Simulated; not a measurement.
# How the conductance of ZrN/CaO/ZrN changes with thickness, part 6 of 7

How fast does the current through ZrN/CaO/ZrN fall with each added layer? Both electrodes are ZrN rock salt(111); the barrier is CaO rock salt(111) (Ca and Ca faces). In the first transport cell, after relaxation, the nearest pair of electrode and barrier is Zr–Ca at 3.64 Å, at a slant, at the lower face and Zr–Ca at 3.64 Å, at a slant, at the upper one. All share a net of side 3.415 Å, which strains the lower electrode by +5.0 % and the barrier by +0.0 %, against typed lattice constants near PBE's. The first steps treat the bulk electrodes alone.

PBE DFT, plane waves, PAW files (the session's first sound run).

So far, transmission at the Fermi level (a spin, zone mean): step 4 (transmission over a wide range of energy) 0.00112; step 5 (conductance, atomic planes in the barrier 5, gap between the electrodes 11.74 Å) 0.00444; step 6 (conductance, 37 atoms) 9.6e-4; step 8 (conductance on a fine mesh, atomic planes in the barrier 11, gap between the …) 5.1e-5.

The structure was built from a prototype and need not be the compound's stable phase.

**11. Conductance, atomic planes in the barrier 17, gap between the electrodes 28.54 Å**

Level of this step: PBE DFT, plane waves, PAW files; ballistic transmission by layer matching between semi-infinite leads.

System of this step: ZrN/CaO/ZrN. The cell holds 47 atoms: 16 Zr, 14 N, 9 Ca and 8 O. Cell: a = 3.415 Å, b = 3.415 Å, c = 77.723 Å, α = 90.0°, β = 90.0°, γ = 120.0°. Regions: left electrode, 15 atoms (8 Zr and 7 N); barrier, 17 atoms (9 Ca and 8 O); right electrode, 15 atoms (8 Zr and 7 N). Vacuum lies along c.

Barrier layers are added or taken out in the middle, and the relaxed faces stay.

The input, input.yaml:

```yaml
crystal:
  lattice:
    - [3.415, 0.0, 0.0]
    - [-1.7075, 2.9574767539, 0.0]
    - [0.0, 0.0, 77.7230386133]
  atoms:
    - { symbol: Zr, position: [0.33333333, 0.66666667, 0.0900633856] }
    - { symbol: "N", position: [0.66666667, 0.33333333, 0.1064954841] }
    - { symbol: Zr, position: [0.0, 0.0, 0.1229275825] }
    - { symbol: "N", position: [0.33333333, 0.66666667, 0.1393596809] }
    - { symbol: Zr, position: [0.66666667, 0.33333333, 0.1557917793] }
    - { symbol: "N", position: [0.0, 0.0, 0.1722238777] }
    - { symbol: Zr, position: [0.33333333, 0.66666667, 0.1886559761] }
    - { symbol: "N", position: [0.66666667, 0.33333333, 0.2050880745] }
    - { symbol: Zr, position: [0.0, 0.0, 0.2215201729] }
    - { symbol: "N", position: [0.33333333, 0.66666667, 0.2379522714] }
    - { symbol: Zr, position: [0.66666667, 0.33333333, 0.2543843698] }
    - { symbol: "N", position: [0.0, 0.0, 0.2708164682] }
    - { symbol: Zr, position: [0.33333333, 0.66666667, 0.2872485666] }
    - { symbol: "N", position: [0.66666667, 0.33333333, 0.303680665] }
    - { symbol: Zr, position: [0.0, 0.0, 0.3164019514] }
    - { symbol: Ca, position: [0.33333333, 0.66666667, 0.3557066935] }
    - { symbol: O, position: [0.66666667, 0.33333333, 0.3738768485] }
    - { symbol: Ca, position: [0.0, 0.0, 0.3919580607] }
    - { symbol: O, position: [0.33333333, 0.66666667, 0.4099659714] }
    - { symbol: Ca, position: [0.66666667, 0.33333333, 0.4279738897] }
    - { symbol: O, position: [0.0, 0.0, 0.4459818004] }
    - { symbol: Ca, position: [0.33333333, 0.66666667, 0.4639897186] }
    - { symbol: O, position: [0.66666667, 0.33333333, 0.4819976294] }
    - { symbol: Ca, position: [0.0, 0.0, 0.5000055476] }
    - { symbol: O, position: [0.33333333, 0.66666667, 0.5180134583] }
    - { symbol: Ca, position: [0.66666667, 0.33333333, 0.5360213766] }
    - { symbol: O, position: [0.0, 0.0, 0.5540292873] }
    - { symbol: Ca, position: [0.33333333, 0.66666667, 0.5720372055] }
    - { symbol: O, position: [0.66666667, 0.33333333, 0.5900451163] }
    - { symbol: Ca, position: [0.0, 0.0, 0.6080530345] }
    - { symbol: O, position: [0.33333333, 0.66666667, 0.6261342798] }
    - { symbol: Ca, position: [0.66666667, 0.33333333, 0.6443044886] }
    - { symbol: Zr, position: [0.0, 0.0, 0.6835979403] }
    - { symbol: "N", position: [0.33333333, 0.66666667, 0.696319335] }
    - { symbol: Zr, position: [0.66666667, 0.33333333, 0.7127514334] }
    - { symbol: "N", position: [0.0, 0.0, 0.7291835318] }
    - { symbol: Zr, position: [0.33333333, 0.66666667, 0.7456156302] }
    - { symbol: "N", position: [0.66666667, 0.33333333, 0.7620477286] }
    - { symbol: Zr, position: [0.0, 0.0, 0.7784798271] }
    - { symbol: "N", position: [0.33333333, 0.66666667, 0.7949119255] }
    - { symbol: Zr, position: [0.66666667, 0.33333333, 0.8113440239] }
    - { symbol: "N", position: [0.0, 0.0, 0.8277761223] }
    - { symbol: Zr, position: [0.33333333, 0.66666667, 0.8442082207] }
    - { symbol: "N", position: [0.66666667, 0.33333333, 0.8606403191] }
    - { symbol: Zr, position: [0.0, 0.0, 0.8770724175] }
    - { symbol: "N", position: [0.33333333, 0.66666667, 0.8935045159] }
    - { symbol: Zr, position: [0.66666667, 0.33333333, 0.9099366144] }
kpoints:
  mp_grid: { grid: [12, 12, 1] }
scf:
  occupations: { method: fermi_dirac, width: 0.1 }
  max_iter: 150
hamiltonian:
  xc: pbe
output:
  transmission:
    kmesh: [30, 30]
    e_range: [-0.26, 0.27]
    de: 0.0375
    leads: [[6, 8], [39, 41]]
```

On the command line:

```sh
$ dft run input.yaml --threads 4 --pin off --max-ram 12288MiB --backend cpu --events-out ev --progress --plain --runs-dir out
```

Numbers of over 12 decimals in the logs are rounded to 6 here.

The log of the run:

```text
[...]
Crystal: 47 atoms, lattice volume = 784.986 Å³
Basis set: ecut = 420 eV, 15331 PW (Γ)
Bands: 247, of which v1, the nominal top of the filled ones, is band 200 counted from 1 (199 counted from 0)
Symmetry: 12 space group operations
[...]
k-points: 19 of 144
[...]
channels       : 1.405556e0 a spin
[...]
slowest decay  : 0.1591 /Å at (0.3333, 0.3333)
[...]
filled         : 16.9 meV under the level at which it is neutral
    channels       : 1.405556e0 a spin
[...]
slowest decay  : 0.1591 /Å at (0.3333, 0.3333)
  junction   : crystal 0 to crystal 1, 17.09 to 60.38 Å
    transmission   : 1.006023e-6 a spin
[...]
resistance     : 6.7543e1 Ω µm² beyond half of each lead's own
[key lines of the parts left out:]
SCF converged after 20 iterations
Free energy (F): -93279.228909 eV
Fermi energy:    11.127004 eV
```

Elapsed: 8.5 min, on 4 threads of Intel Xeon Platinum 8259CL at 2.50GHz (Skylake/Cascade Lake), shared host; peak memory 5.5 GiB; 31 min of CPU time.

One spin. Table of transmission, zone mean by energy, zero at the Fermi level:

| energy (eV) | transmission, zone mean |
| --- | --- |
| -0.260 | 4.6e-9 |
| -0.223 | 7.0e-9 |
| -0.185 | 1.2e-8 |
| -0.147 | 2.2e-8 |
| -0.110 | 4.6e-8 |
| -0.072 | 1.1e-7 |
| -0.035 | 2.9e-7 |
| 0.003 | 1.0e-6 |
| 0.040 | 5.0e-6 |
| 0.077 | 5.1e-5 |
| 0.115 | 8.6e-4 |
| 0.152 | 3.8e-4 |
| 0.190 | 2.4e-5 |
| 0.228 | 3.8e-6 |
| 0.265 | 1.3e-6 |

G = 1.5e10 S/m² (1/G = 67.5 Ω µm²), 0.33 times the step before of this kind, a change inside the error estimates. The largest error estimate is 12779 %, from the leads' potential steps. In the worse lead the potential repeats within 42 meV, which the program flags as too much for a lead, so G carries that doubt.

**12. Comparing the runs**

Times are for 4 threads of Intel Xeon Platinum 8259CL at 2.50GHz (Skylake/Cascade Lake), shared host. The series side by side:

| no. | gap between the electrodes (Å) | junction conductance (S/m²) | resistance-area product beyond the leads (Ω um²) | time | memory (GiB) |
| --- | --- | --- | --- | --- | --- |
| 1 | 11.74 | 8.81e12 | 0.1126 | 4.8 min | 3.5 |
| 2 | 14.54 | 3.16e12 | 0.3151 | 5.2 min | 3.8 |
| 3 | 17.34 | 1.12e12 | 0.8919 | 5.7 min | 4.1 |
| 4 | 20.14 | 3.92e11 | 2.548 | 6.5 min | 4.4 |
| 5 | 22.94 | 1.33e11 | 7.492 | 8.5 min | 4.7 |
| 6 | 25.74 | 4.49e10 | 22.28 | 8.1 min | 5.1 |
| 7 | 28.54 | 1.48e10 | 67.54 | 8.5 min | 5.5 |

The runs together. Table of transmission, zone mean by energy, zero at the Fermi level:

```
energy (eV)    11.74    14.54    17.34    22.94    25.74   28.54
     -0.260   4.1e-4   4.7e-5   5.9e-6   1.5e-7   2.6e-8  4.6e-9
     -0.223   4.8e-4   5.4e-5   7.3e-6   2.0e-7   3.8e-8  7.0e-9
     -0.185   5.6e-4   7.4e-5   9.8e-6   3.1e-7   6.0e-8  1.2e-8
     -0.147   6.4e-4   1.1e-4   1.4e-5   5.1e-7   1.1e-7  2.2e-8
     -0.110   9.2e-4   1.5e-4   2.3e-5   9.4e-7   2.1e-7  4.6e-8
     -0.072  0.00147   2.3e-4   4.0e-5   1.9e-6   4.5e-7  1.1e-7
     -0.035  0.00224   4.2e-4   8.1e-5   4.6e-6   1.2e-6  2.9e-7
      0.003  0.00444   9.6e-4   2.1e-4   1.4e-5   3.7e-6  1.0e-6
      0.040   0.0111  0.00278   7.1e-4   5.8e-5   1.7e-5  5.0e-6
      0.077   0.0565   0.0169  0.00508   5.1e-4   1.6e-4  5.1e-5
      0.115    0.137   0.0958   0.0487  0.00728  0.00255  8.6e-4
      0.152   0.0883   0.0451   0.0201  0.00299  0.00108  3.8e-4
      0.190   0.0171  0.00528  0.00164   1.9e-4   6.7e-5  2.4e-5
      0.228  0.00398  0.00100   2.7e-4   2.9e-5   1.0e-5  3.8e-6
      0.265  0.00212   4.3e-4   1.1e-4   1.0e-5   3.6e-6  1.3e-6
```

**13. Fit against thickness**

This step: Fit of the logarithm of the conductance against the barrier's thickness, from PBE DFT, plane waves, PAW files.

No new run: the logarithm is fitted against the thickness.

This step gave:

```
decay constant of the conductance : 0.38 Å⁻¹
r.m.s. misfit of ln G             : 0.03
```

From the end points alone, β = ln(8.81e+12 / 1.48e+10) / 16.80 Å = 6.39 / 16.80 Å = 0.38 Å⁻¹. One end point carries an error estimate of 12779 %; a factor of 129 on it would move β by 0.29 Å⁻¹.

**14. A check of the settings, 37 atoms**

This step: PBE DFT, plane waves, PAW files; ballistic transmission by layer matching between semi-infinite leads; changed: output.transmission.kmesh = [9, 9].

System of this step: ZrN/CaO/ZrN. The cell holds 37 atoms: 16 Zr, 14 N, 4 Ca and 3 O. Its edges and angles: a = 3.415 Å, b = 3.415 Å, c = 63.727 Å, α = 90.0°, β = 90.0°, γ = 120.0°. Regions: left electrode, 15 atoms (8 Zr and 7 N); barrier, 7 atoms (4 Ca and 3 O); right electrode, 15 atoms (8 Zr and 7 N). Vacuum lies along c.

It is meant to test whether the mesh across the current is converged. Where the input is shown as a difference, that is against the step before, not the twin.

The input, input.yaml:

```yaml
crystal:
  lattice:
    - [3.415, 0.0, 0.0]
    - [-1.7075, 2.9574767539, 0.0]
    - [0.0, 0.0, 63.726740285]
  atoms:
    - { symbol: Zr, position: [0.33333333, 0.66666667, 0.1098439991] }
    - { symbol: "N", position: [0.66666667, 0.33333333, 0.1298850778] }
    - { symbol: Zr, position: [0.0, 0.0, 0.1499261565] }
    - { symbol: "N", position: [0.33333333, 0.66666667, 0.1699672353] }
    - { symbol: Zr, position: [0.66666667, 0.33333333, 0.190008314] }
    - { symbol: "N", position: [0.0, 0.0, 0.2100493927] }
    - { symbol: Zr, position: [0.33333333, 0.66666667, 0.2300904715] }
    - { symbol: "N", position: [0.66666667, 0.33333333, 0.2501315502] }
    - { symbol: Zr, position: [0.0, 0.0, 0.2701726289] }
    - { symbol: "N", position: [0.33333333, 0.66666667, 0.2902137076] }
    - { symbol: Zr, position: [0.66666667, 0.33333333, 0.3102547864] }
    - { symbol: "N", position: [0.0, 0.0, 0.3302958651] }
    - { symbol: Zr, position: [0.33333333, 0.66666667, 0.3503369438] }
    - { symbol: "N", position: [0.66666667, 0.33333333, 0.3703780226] }
    - { symbol: Zr, position: [0.0, 0.0, 0.385893284] }
    - { symbol: Ca, position: [0.33333333, 0.66666667, 0.4338305232] }
    - { symbol: O, position: [0.66666667, 0.33333333, 0.4559913877] }
    - { symbol: Ca, position: [0.0, 0.0, 0.4780437749] }
    - { symbol: O, position: [0.33333333, 0.66666667, 0.5000067614] }
    - { symbol: Ca, position: [0.66666667, 0.33333333, 0.5219697572] }
    - { symbol: O, position: [0.0, 0.0, 0.5440221847] }
    - { symbol: Ca, position: [0.33333333, 0.66666667, 0.5661831149] }
    - { symbol: Zr, position: [0.66666667, 0.33333333, 0.6141065839] }
    - { symbol: "N", position: [0.0, 0.0, 0.6296219774] }
    - { symbol: Zr, position: [0.33333333, 0.66666667, 0.6496630562] }
    - { symbol: "N", position: [0.66666667, 0.33333333, 0.6697041349] }
    - { symbol: Zr, position: [0.0, 0.0, 0.6897452136] }
    - { symbol: "N", position: [0.33333333, 0.66666667, 0.7097862924] }
    - { symbol: Zr, position: [0.66666667, 0.33333333, 0.7298273711] }
    - { symbol: "N", position: [0.0, 0.0, 0.7498684498] }
    - { symbol: Zr, position: [0.33333333, 0.66666667, 0.7699095285] }
    - { symbol: "N", position: [0.66666667, 0.33333333, 0.7899506073] }
    - { symbol: Zr, position: [0.0, 0.0, 0.809991686] }
    - { symbol: "N", position: [0.33333333, 0.66666667, 0.8300327647] }
    - { symbol: Zr, position: [0.66666667, 0.33333333, 0.8500738435] }
    - { symbol: "N", position: [0.0, 0.0, 0.8701149222] }
    - { symbol: Zr, position: [0.33333333, 0.66666667, 0.8901560009] }
kpoints:
  mp_grid: { grid: [12, 12, 1] }
scf:
  occupations: { method: fermi_dirac, width: 0.1 }
  max_iter: 150
hamiltonian:
  xc: pbe
output:
  transmission:
    kmesh: [9, 9]
    e_range: [-2.5, 2.5]
    de: 0.1
    leads: [[6, 8], [29, 31]]
  dos: { projected: true, e_range: [-6, 5], de: 0.05 }
  write_potential: true
  write_density: true
  volumetric_format: npy
```

The log of the run:

```text
[...]
Crystal: 37 atoms, lattice volume = 643.626 Å³
Basis set: ecut = 420 eV, 12549 PW (Γ)
Bands: 197, of which v1, the nominal top of the filled ones, is band 160 counted from 1 (159 counted from 0)
Symmetry: 12 space group operations
[...]
k-points: 19 of 144
[...]
SCF iter   1: F=—  HF=-81341.214249 eV  |F-HF|=—  |Δ(HF+E_count)|=         —  Δρ=1.16e-2  dr2=2.07e2  ethr=1.77e-3  ⟨swp⟩=14.7  Hψ=24739  notcnv=0  defer=4
[...]
SCF iter  11: F=-81340.615751 eV  HF=-81340.615751 eV  |F-HF|=1.01e-8  |Δ(HF+E_count)|=   5.75e-8  Δρ=1.10e-6  dr2=1.78e-8  ethr=3.13e-11  ⟨swp⟩=16.2  Hψ=11874  notcnv=0
SCF 1 converged in 11 iterations: F = -81340.615751 eV  dr2 = 1.78e-8
[...]
transmission: 73 of 684 steps passed
transmission: 138 of 684 steps passed
[...]
transmission: 684 of 684 steps passed
[...]
SCF converged after 11 iterations
Free energy (F): -81340.615751 eV
[...]
Internal energy: -81340.044417 eV  (E = F + TS)
E sigma→0 (E₀):  -81340.330084 eV
Entropy (-TS):   -0.571334 eV (-15.441 meV/atom)
Fermi energy:    11.181514 eV
[...]
--- Band table (eV; the first three rows and the last of 19) ---
  k-point 0: bands = [... 156 lower, 10.7976, 10.7976, 10.7977, 10.7977, 11.2676, 11.2676, 11.2676, 11.2676, ... 33 higher]
  k-point 1: bands = [... 156 lower, 10.7087, 10.7087, 10.9578, 10.9584, 10.9592, 10.9592, 11.2898, 11.2900, ... 33 higher]
  k-point 2: bands = [... 156 lower, 10.7207, 10.7211, 11.1440, 11.1440, 11.2061, 11.2067, 11.3742, 11.3743, ... 33 higher]
  k-point 18: bands = [... 156 lower, 11.1218, 11.1218, 11.4930, 11.4930, 11.5829, 11.5829, 11.5842, 11.5842, ... 33 higher]
--- Transmission ---
  basis      : 85 plane waves across, 57 finite elements along
  points     : 12, standing for a mesh of 9 x 9
[...]
channels       : 1.358025e0 a spin
[...]
slowest decay  : 0.1604 /Å at (0.3333, 0.3333)
[...]
channels       : 1.358025e0 a spin
[...]
slowest decay  : 0.1604 /Å at (0.3333, 0.3333)
  junction   : crystal 0 to crystal 1, 17.09 to 46.64 Å
    transmission   : 1.085097e-3 a spin
[...]
```

Wall time 3 min (4 threads); peak memory 4.5 GiB; 12 min of CPU time.

Residual by cycle:

cycle, log10 residual and a bar from the least value:
```
        1        2.3 ##############################
        2        1.3 ###########################
        3       -0.8 #####################
        4       -1.3 ###################
        5       -2.2 #################
        6       -3.1 ##############
        7       -3.4 #############
        8       -4.3 ##########
        9       -5.6 #######
       10       -6.6 ###
       11       -7.7
```

The run finished with changed settings (output.transmission.kmesh = [9, 9]); it serves as a test.

The transmission at the Fermi level, both spins, is 0.00217 against 0.00224 in the twin: a change of -3 %.

Side by side:

| quantity | this run | sound run | difference |
| --- | --- | --- | --- |
| transmission at the Fermi level (a spin, zone mean) | 0.0010851 | 0.0011198 | -3.5e-5 |
| channels of the lower lead | 1.3580 | 1.3681 | -0.0100 |
| channels of the upper lead | 1.3580 | 1.3681 | -0.0100 |

(Continued in part 7 of 7.)

[Logs are printed without paths, hosts, clocks, repeated set-up lines and the standing remarks that a program may print on its own settings, such as how far it seeks lower states.]

[Hosts, paths, dates, database ids (printed as entryN), source tags and the programs' standing remarks are cut or masked in the printed files.]
